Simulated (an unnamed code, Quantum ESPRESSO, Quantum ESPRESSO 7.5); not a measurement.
# Ti2NO2 MXene, 1 layer: response to a perpendicular field

Aim: how Ti2NO2 MXene, 1 layer screens a field along its normal, and what the field does to its bands.

Main program and level: Quantum ESPRESSO 7.5; plane-wave DFT, PBE, GBRV ultrasoft pseudopotentials (geometry and cross-check by the unnamed code with PAW datasets; geometry under PBE).

## 1. Set-up

The cell holds 5 atoms: 2 O, 2 Ti and 1 N. Cell: a = 3.029 Å, b = 3.029 Å, c = 21.716 Å, α = 90.0°, β = 90.0°, γ = 120.0°. It derives from Ti2NO2. Vacuum lies along c.

As a file:

```
CELL_PARAMETERS angstrom
3.02874 0.00000 0.00000
-1.51437 2.62297 0.00000
0.00000 0.00000 21.71584
ATOMIC_POSITIONS crystal
O 0.33333 0.66667 0.39142
Ti 0.66667 0.33333 0.44497
N 0.00000 0.00000 0.50000
Ti 0.33333 0.66667 0.55503
O 0.66667 0.33333 0.60858
```

This run has no spin polarisation although its electron count is odd. A spin-polarised state was not tried and may lie lower.

## 2. Relaxation with the unnamed code

The geometry comes first, from a plane-wave PAW code, so that the later runs on this slab share one structure.

input.yaml reads:

```yaml
crystal:
  lattice:
    - [3.02874, 0.0, 0.0]
    - [-1.51437, 2.6229657815, 0.0]
    - [0.0, 0.0, 21.715841334]
  atoms:
    - { symbol: O, position: [0.3333333333, 0.6666666667, 0.391419327] }
    - { symbol: Ti, position: [0.6666666667, 0.3333333333, 0.4449682795] }
    - { symbol: "N", position: [0.0, 0.0, 0.5] }
    - { symbol: Ti, position: [0.3333333333, 0.6666666667, 0.5550317205] }
    - { symbol: O, position: [0.6666666667, 0.3333333333, 0.608580673] }
kpoints:
  mp_grid: { grid: [12, 12, 1] }
hamiltonian:
  xc: pbe
scf:
  occupations: { method: fermi_dirac, width: 0.05 }
  convergence: { dr2_threshold: 1.0e-08 }
efield:
  axis: 3
  dipole_correction: true
  ramp_position: 0.97
  ramp_width: 0.04
relax:
  f_tol: 0.01
  cell: { fix: [c, alpha, beta] }
output:
  write_potential: true
  write_density: true
  volumetric_format: npy
```

Command:

```console
dft run input.yaml --threads 4 --pin off --max-ram 8192MiB --backend cpu --events-out ev --progress --plain --runs-dir out
```

Numbers of over 12 decimals in the logs are rounded to 6 here.

The program printed:

```text
Warning: relax.cell: scf.convergence.dr2_threshold = 1e-8 eV is looser than the 5e-10 eV advised for a relaxation that steers and ends on the stress (1e-10 eV for each atom of the cell: 5). What an SCF threshold leaves in a stress goes as its square root, and in the free energy as the threshold itself, and one threshold admits the most on a small cell: [figures from the program's tests cut] Set scf.convergence.dr2_threshold to 5e-10 eV or tighter. The threshold is an SCF's pass mark: one that does not reach it within its budget of iterations ends unconverged, or closes short of it on a stop that the run arms, and scf.convergence.dr2_threshold's page says what that costs each kind of run
Engine: dft, aarch64-unknown-linux-gnu
Pseudopotentials: kind: paw
Pseudopotential: O, paw, valence charge 6, recommended cutoff 420 eV (normal), O.paw
Pseudopotential: Ti, paw, valence charge 12, recommended cutoff 420 eV (normal), Ti.paw
Pseudopotential: N, paw, valence charge 5, recommended cutoff 420 eV (normal), N.paw
Functional definition: PBE
  parameter kappa = 0.804
  parameter beta = 0.066725
  exchange = pbe_x(kappa = kappa, mu = beta*pi^2/3)
  correlation = pbe_c(beta = beta)
Crystal: 5 atoms, lattice volume = 172.517 Å³
Basis set: ecut = 420 eV, 3313 PW (Γ), exchange–correlation on 48×48×300 points (8 copies of the dense FFT grid, shifted against one another)
Bands: 26, of which v1, the nominal top of the filled ones, is band 21 counted from 1 (20 counted from 0)
Symmetry: 6 space group operations
k-points: 19 of 144 (time reversal used)
Non-local potential: O, projectors of the file, l = 0: 2, l = 1: 2, l = 2: 1
Non-local potential: Ti, projectors of the file, l = 0: 3, l = 1: 2, l = 2: 3, l = 3: 1
Non-local potential: N, projectors of the file, l = 0: 2, l = 1: 2, l = 2: 1
PAW form: soft (Blöchl's): semilocal exchange-correlation on the pseudo side does not see the compensation charge
PAW one-centre angular grid: O, 110 points (default); XC on 64 Gauss nodes
PAW one-centre angular grid: Ti, 590 points (default); XC on 64 Gauss nodes
PAW one-centre angular grid: N, 110 points (default); XC on 64 Gauss nodes
Initial density: superposition of atomic densities (neutral atoms: chi_scale 0, normalization atom), corrected by the library's trained network
Initial wavefunctions: pseudopotential atomic-orbital guess
Functional: x = pbe(κ = 0.804, μ = 0.219515), c = pbe(β = 0.066725)
SCF iter   1: F=—  HF=-6524.464654 eV  |F-HF|=—  |Δ(HF+E_count)|=         —  Δρ=4.73e-3  dr2=1.29e-1  ethr=1.77e-3  p=0.000 e·Å  D=2.19e-5 V/Å  ΔV_dip=-0.00 eV  dr2_dipole=3.71e-9  V_vac-E_F(+/−)=7.27/7.27 eV  ⟨swp⟩=7.4  Hψ=2431  notcnv=0
efield: sawtooth ramp at fractional position 0.9700 (set: `efield.ramp_position`, or a place that a band, a saddle search or an elastic batch's reference lends), width 0.0400; the density the first Hamiltonian is built on has a dipole p = 0.000 e·Å; the dipole correction subtracts the counter field D = 2.19e-5 V/Å, which shifts the + side's vacuum level by -0.00 eV against the − side's; the planar-averaged density in the ramp window peaks in size at 7.5e-6 e/Å³
preconditioner: auto → LDOS  [metal: Δε(μ)=0.047 eV  Ē_g=8.532 eV  σ=0.050 eV  W_gap=0.22  n_scr=14 (ndim 8)  ℏωp=14.1 eV  f_vac=0.669  D(μ)=2.48/eV (n_scr^D=10)  β→1.0]
SCF iter   2: F=—  HF=-6524.450329 eV  |F-HF|=—  |Δ(HF+E_count)|=   1.43e-2  Δρ=3.44e-3  dr2=2.21e-2  ethr=3.15e-4  p=-0.000 e·Å  D=-7.50e-5 V/Å  ΔV_dip=0.00 eV  dr2_dipole=2.07e-7  V_vac-E_F(+/−)=7.37/7.37 eV  ⟨swp⟩=2.9  Hψ=972  notcnv=0  defer=1
SCF iter   3: F=—  HF=-6524.447354 eV  |F-HF|=—  |Δ(HF+E_count)|=   2.98e-3  Δρ=1.10e-3  dr2=2.73e-3  ethr=5.39e-5  p=-0.000 e·Å  D=-1.92e-5 V/Å  ΔV_dip=0.00 eV  dr2_dipole=2.94e-8  V_vac-E_F(+/−)=7.34/7.34 eV  ⟨swp⟩=3.3  Hψ=1089  notcnv=0  defer=1
SCF iter   4: F=—  HF=-6524.447007 eV  |F-HF|=—  |Δ(HF+E_count)|=   3.46e-4  Δρ=1.94e-4  dr2=9.86e-5  ethr=6.66e-6  p=-0.000 e·Å  D=-6.23e-6 V/Å  ΔV_dip=0.00 eV  dr2_dipole=5.11e-9  V_vac-E_F(+/−)=7.35/7.35 eV  ⟨swp⟩=2.1  Hψ=676  notcnv=0  defer=1
SCF iter   5: F=—  HF=-6524.447035 eV  |F-HF|=—  |Δ(HF+E_count)|=   2.80e-5  Δρ=4.89e-5  dr2=2.86e-6  ethr=2.41e-7  p=-0.000 e·Å  D=-1.25e-6 V/Å  ΔV_dip=0.00 eV  dr2_dipole=3.98e-10  V_vac-E_F(+/−)=7.35/7.35 eV  ⟨swp⟩=2.1  Hψ=850  notcnv=0  defer=1
SCF iter   6: F=—  HF=-6524.447064 eV  |F-HF|=—  |Δ(HF+E_count)|=   2.86e-5  Δρ=1.16e-5  dr2=1.51e-7  ethr=6.97e-9  p=0.000 e·Å  D=8.06e-8 V/Å  ΔV_dip=-0.00 eV  dr2_dipole=9.16e-11  V_vac-E_F(+/−)=7.35/7.35 eV  ⟨swp⟩=3.2  Hψ=1071  notcnv=0  defer=1
SCF iter   7: F=-6524.447065 eV  HF=-6524.447064 eV  |F-HF|=1.59e-7  |Δ(HF+E_count)|=   3.75e-7  Δρ=2.58e-6  dr2=5.81e-9  ethr=2.44e-11  p=0.000 e·Å  D=5.76e-7 V/Å  ΔV_dip=-0.00 eV  dr2_dipole=2.05e-11  V_vac-E_F(+/−)=7.35/7.35 eV  ⟨swp⟩=11.2  Hψ=3867  notcnv=0
SCF 1 converged in 7 iterations: F = -6524.447065 eV  dr2 = 5.81e-9
  greatest PAW one-centre occupation: 0.999 electrons in one spin orbital (limit 2), on the Ti atom at site 1 (counted from 0), in its partial waves of l = 0
relax step   1: F+E_penalty+E_count = -6524.44706465 eV  Δ(F+E_penalty+E_count) = +0.000e0 eV  max|allowed force component| = 3.847e0 eV/Å  Δτ_max = 0.0000 Å  P = -4.471 GPa  Ω = 172.517 Å³  fix = [c, alpha, beta]  reactions: c -4.784 GPa  (7 SCF iters, accepted)
Crystal: 5 atoms, lattice volume = 171.605 Å³
Basis set: ecut = 420 eV, 3289 PW (Γ), exchange–correlation on 48×48×300 points (8 copies of the dense FFT grid, shifted against one another)
Initial density: handed on by an earlier stage of this run
Initial wavefunctions: those handed on with the density
iter 1 solved again at ethr=8.32e-4 eV; its pass at ethr=3.10e-3 eV (dr2=3.41e-1 eV) is discarded
SCF iter   1: F=—  HF=-6525.361719 eV  |F-HF|=—  |Δ(HF+E_count)|=         —  Δρ=1.44e-2  dr2=3.52e-1  ethr=8.32e-4  p=0.000 e·Å  D=4.83e-7 V/Å  ΔV_dip=-0.00 eV  dr2_dipole=1.82e-10  V_vac-E_F(+/−)=7.07/7.07 eV  ⟨swp⟩=1.6  Hψ=3451  notcnv=0
efield: sawtooth ramp at fractional position 0.9700 (set: `efield.ramp_position`, or a place that a band, a saddle search or an elastic batch's reference lends), width 0.0400; the density the first Hamiltonian is built on has a dipole p = 0.000 e·Å; the dipole correction subtracts the counter field D = 4.83e-7 V/Å, which shifts the + side's vacuum level by -0.00 eV against the − side's; the planar-averaged density in the ramp window peaks in size at 4.5e-6 e/Å³
[...]
relax step   5: F+E_penalty+E_count = -6525.27244273 eV  Δ(F+E_penalty+E_count) = -5.631e-4 eV  max|allowed force component| = 3.404e-2 eV/Å  Δτ_max = 0.0082 Å  P = -0.036 GPa  Ω = 169.198 Å³  energy of the carried Pulay correction = +4.091e-3 eV  fix = [c, alpha, beta]  reactions: c -0.019 GPa  (6 SCF iters, accepted)
[...]
relax step   6: F+E_penalty+E_count = -6525.27248128 eV  Δ(F+E_penalty+E_count) = -3.855e-5 eV  max|allowed force component| = 3.313e-3 eV/Å  Δτ_max = 0.0015 Å  P = -0.000 GPa  Ω = 169.217 Å³  energy of the carried Pulay correction = +4.067e-3 eV  fix = [c, alpha, beta]  reactions: c +0.018 GPa  (5 SCF iters, accepted)
[...]
relax step   7: F+E_penalty+E_count = -6525.26891473 eV  Δ(F+E_penalty+E_count) = +3.567e-3 eV  max|allowed force component| = 3.107e-3 eV/Å  Δτ_max = 0.0000 Å  P = -0.043 GPa  Ω = 169.217 Å³  fix = [c, alpha, beta]  reactions: c -0.008 GPa  stress off target by 5.99e-2 GPa on what of the cell is left free  SCF on the basis re-selected at this cell (its energy is not comparable with the rows above)  (5 SCF iters)
[...]
relax step   8: F+E_penalty+E_count = -6525.26907061 eV  Δ(F+E_penalty+E_count) = -1.559e-4 eV  max|allowed force component| = 9.238e-4 eV/Å  Δτ_max = 0.0006 Å  P = -0.009 GPa  Ω = 169.107 Å³  energy of the carried Pulay correction = +1.323e-4 eV  fix = [c, alpha, beta]  reactions: c -0.006 GPa  (4 SCF iters, accepted)
iter 1 solved again at ethr=2.60e-7 eV; its pass at ethr=3.10e-3 eV (dr2=1.07e-4 eV) is discarded
SCF iter   1: F=—  HF=-6525.268970 eV  |F-HF|=—  |Δ(HF+E_count)|=         —  Δρ=2.94e-6  dr2=9.46e-9  ethr=2.60e-7  p=0.000 e·Å  D=8.83e-7 V/Å  ΔV_dip=-0.00 eV  dr2_dipole=1.81e-14  V_vac-E_F(+/−)=5.72/5.72 eV  ⟨swp⟩=4.7  Hψ=4174  notcnv=0
efield: sawtooth ramp at fractional position 0.9700 (set: `efield.ramp_position`, or a place that a band, a saddle search or an elastic batch's reference lends), width 0.0400; the density the first Hamiltonian is built on has a dipole p = 0.000 e·Å; the dipole correction subtracts the counter field D = 8.83e-7 V/Å, which shifts the + side's vacuum level by -0.00 eV against the − side's; the planar-averaged density in the ramp window peaks in size at 3.1e-6 e/Å³
eigensolver tolerance schedule: the retry pair's looser diagonalisation over-reported the residual by 11262.74 of it (diagonalisation noise at 16.98 of the residual, at the tolerance the schedule requests for it); recorded, not acted on — ethr = c·dr2/N_el stays at c = 1.0e-1
preconditioner: auto → LDOS  [metal: Δε(μ)=0.037 eV  Ē_g=9.083 eV  σ=0.050 eV  W_gap=0.18  n_scr=14 (ndim 8)  ℏωp=14.3 eV  f_vac=0.676  D(μ)=3.23/eV (n_scr^D=12)  β→1.0]
SCF iter   2: F=—  HF=-6525.268978 eV  |F-HF|=—  |Δ(HF+E_count)|=   7.99e-6  Δρ=2.80e-6  dr2=9.00e-9  ethr=2.31e-11  p=0.000 e·Å  D=6.84e-7 V/Å  ΔV_dip=-0.00 eV  dr2_dipole=1.91e-13  V_vac-E_F(+/−)=5.72/5.72 eV  ⟨swp⟩=16.1  Hψ=4823  notcnv=0
SCF iter   3: F=-6525.268978 eV  HF=-6525.268978 eV  |F-HF|=7.10e-9  |Δ(HF+E_count)|=  1.51e-10  Δρ=7.41e-7  dr2=3.44e-10  ethr=2.20e-11  p=0.000 e·Å  D=8.36e-7 V/Å  ΔV_dip=-0.00 eV  dr2_dipole=6.51e-14  V_vac-E_F(+/−)=5.72/5.72 eV  ⟨swp⟩=7.8  Hψ=3450  notcnv=0
SCF 9 converged in 3 iterations: F = -6525.268978 eV  dr2 = 3.44e-10
relax step   9: F+E_penalty+E_count = -6525.26897817 eV  Δ(F+E_penalty+E_count) = +9.244e-5 eV  max|allowed force component| = 9.784e-4 eV/Å  Δτ_max = 0.0000 Å  P = -0.010 GPa  Ω = 169.107 Å³  fix = [c, alpha, beta]  reactions: c -0.006 GPa  stress off target by 1.15e-2 GPa on what of the cell is left free  SCF on the basis re-selected at this cell (its energy is not comparable with the rows above)  (3 SCF iters)
basis re-selected at this cell: Δ(F+E_penalty+E_count) = +9.244e-5 eV, ΔP = -0.001 GPa vs the last step (what re-selecting the basis moved, of the pressure what is left beyond the Pulay correction that the steps carried, after the strain that the cell walked since its last selection, with what the two solves' SCF thresholds leave and, on support functions, any second-order correction that the steps lacked; it is no m [...]
WARN: The output density's exchange-correlation potential varies sharply where the density is thin. Do not read a vacuum level from v_tot or v_xc, or from such a field of the output density. On a cell that repeats whose density bears no net charge and no dipole along the vacuum's axis use v_es (v_loc + v_h of the components); under efield.dipole_correction with no amplitude use v_es + v_field, which holds any externa [...]
SCF converged after 3 iterations
Free energy (F): -6525.268978 eV
Harris-Foulkes:  -6525.268978 eV  (|F-HF|=7.10e-9)
Internal energy: -6525.242224 eV  (E = F + TS)
E sigma→0 (E₀):  -6525.255601 eV
Entropy (-TS):   -0.026754 eV (-5.351 meV/atom)
Fermi energy:    -0.049082 eV
Dipole field:    D = 0.000000 V/Å  (p = 0.000000 e·Å, saw-weighted, corrected)
Work function:   Φ+ = 5.7191 eV   Φ− = 5.7191 eV
Levels:          The Fermi level and band energies are counted from a zero that moves with the ramp; work functions are not
--- Per-component energies (eV) ---
  E_band       = -842.263453
  E_kinetic    = 1027.718217
  E_local      = -41525.155727  (includes V_loc(G=0)·N_el)
  E_nonlocal   = 150.331899
  E_hartree    = 20221.916337
  E_xc         = -405.513491
  E_vxc        = -512.535443  (∫ρ·V_xc dr)
  E_paw        = -2534.874455  (= ΣΔE_a)
  E_vpaw       = -426.459617  (= ΣTr[D̂ρ^β])
  E_aug_tail   = 0.005278  (compensation charges beyond the density's cutoff)
  E_efield     = 0.000000  (sawtooth field / dipole correction)
  E_vefield    = -0.000004  (∫n·V_field dr)
  E_ewald      = 16540.329720
  E_smearing   = -0.026754  (= −TS)
  E_closure    = -0.000000  (closes the sum)
  Σ components = -6525.268978   (vs F -6525.268978, Δ=0.00e0)
--- Forces (eV/Å), atoms counted from 1 ---
  atom   1  O      0.00000000    -0.00000000     0.00097839
  atom   2  Ti     0.00000000    -0.00000000     0.00052778
  atom   3  N      0.00000000     0.00000000     0.00000082
  atom   4  Ti    -0.00000000     0.00000000    -0.00052899
  atom   5  O      0.00000000     0.00000000    -0.00097804
  max |Σ_I F_I| component: 4.44e-8 eV/Å
--- Stress (GPa, compression-positive) ---
       -0.011485       0.000000       0.000000
        0.000000      -0.011485       0.000000
        0.000000       0.000000      -0.005766
  P = ⅓ Tr σ = -0.0096 GPa (-0.096 kbar)
--- Band table (eV; the first three rows and the last of 19) ---
  k-point 0: bands = [... 17 lower, -2.8157, -2.3132, -2.3132, -0.0340, -0.0340, 0.7227, 0.8929, 0.8929, ... 1 higher]
  k-point 1: bands = [... 17 lower, -2.8321, -2.6410, -2.5518, 0.0575, 0.2185, 0.5573, 0.9082, 1.1784, ... 1 higher]
  k-point 2: bands = [... 17 lower, -3.8430, -3.0060, -2.5471, -0.0859, 0.6019, 0.7837, 1.0978, 1.4617, ... 1 higher]
  k-point 18: bands = [... 17 lower, -4.4607, -3.8228, -3.8228, 0.5008, 0.9054, 0.9054, 1.6934, 1.8551, ... 1 higher]
--- Relaxed structure (7 steps of the walk, 7 accepted, 2 SCFs on fresh bases) ---
  F+E_penalty+E_count = -6525.26897817 eV   max|allowed force component| = 9.784e-4 eV/Å   (the final SCF, on the basis selected at the relaxed cell)
  cell:  # Å, volume = 169.1065 Å³
    - [2.998655, -1.113366775859734e-18, 0]
    - [-1.499328, 2.596911, 0]
    - [0, 0, 21.715841334]
  atoms:
    - { symbol: O, position: [0.333333, 0.666667, 0.398345] }
    - { symbol: Ti, position: [0.666667, 0.333333, 0.441682] }
    - { symbol: N, position: [0, 0, 0.500000] }
    - { symbol: Ti, position: [0.333333, 0.666667, 0.558318] }
    - { symbol: O, position: [0.666667, 0.333333, 0.601655] }
```

Run time: 26 s. Hardware: 4 threads of Arm Neoverse V1, shared host; peak memory 0.47 GiB; 94 s of CPU time.

The steps of the relaxation:

| step | energy less that of the first step (eV) | largest force component (eV/Å) | pressure (GPa) | volume (Å³) |
| --- | --- | --- | --- | --- |
| 1 | 0.0000 | 3.8470 | -4.47 | 172.52 |
| 2 | -0.7846 | 0.7979 | -1.47 | 171.60 |
| 3 | -0.8188 | 0.3422 | 0.46 | 167.41 |
| 4 | -0.8248 | 0.0447 | 0.08 | 169.41 |
| 5 | -0.8254 | 0.0340 | -0.04 | 169.20 |
| 6 | -0.8254 | 0.0033 | 0.00 | 169.22 |
| 7* | -0.8218 | 0.0031 | -0.04 | 169.22 |
| 8 | -0.8220 | 0.0009 | -0.01 | 169.11 |
| 9* | -0.8219 | 0.0010 | -0.01 | 169.11 |

Relaxation steps marked * repeat the geometry before them on a plane-wave basis chosen anew for their cell, so energy and pressure can jump there.

| cell as run | before | after | change |
| --- | --- | --- | --- |
| a (Å) | 3.029 | 2.999 | -1.0 % |
| b (Å) | 3.029 | 2.999 | -1.0 % |

The atoms that moved most (Å, along periodic axes as changes of fractional coordinates times the final cell, across vacuum about the mean position):

```csv
atom,dx,dy,dz,length
O5,0.000,0.000,-0.150,0.150
O1,0.000,0.000,0.150,0.150
Ti4,0.000,0.000,0.071,0.071
Ti2,0.000,0.000,-0.071,0.071
```

Final coordinates:

```xyz
5
Lattice="2.9987 0.0000 0.0000 -1.4993 2.5969 0.0000 0.0000 0.0000 21.7158" Properties=species:S:1:pos:R:3
O     0.0000    1.7313    8.6504
Ti    1.4993    0.8656    9.5915
N     0.0000    0.0000   10.8579
Ti    0.0000    1.7313   12.1243
O     1.4993    0.8656   13.0654
```

Numbers from this step:

```
free energy                     : -6525.2690 eV
energy at zero smearing         : -6525.2556 eV
smearing term TS                : 0.02675 eV
Fermi energy                    : -0.04908 eV
symmetry operations             : 6
work function of the upper face : 5.719 eV
work function of the lower face : 5.719 eV
dipole along the normal         : 4.33e-7 e·Å
```

(Continued in part 2 of 6.)

[Logs are printed without paths, hosts, clocks, repeated set-up lines and the standing remarks that a program may print on its own settings, such as how far it seeks lower states.]

[Hosts, paths, dates, database ids (printed as entryN), source tags and the programs' standing remarks are cut or masked in the printed files.]

[Maps of the electrostatic potential energy from the unnamed code leave out the sawtooth potential of an applied field or a dipole correction, so their vacuum need not be flat; planar profiles and work functions include it.]
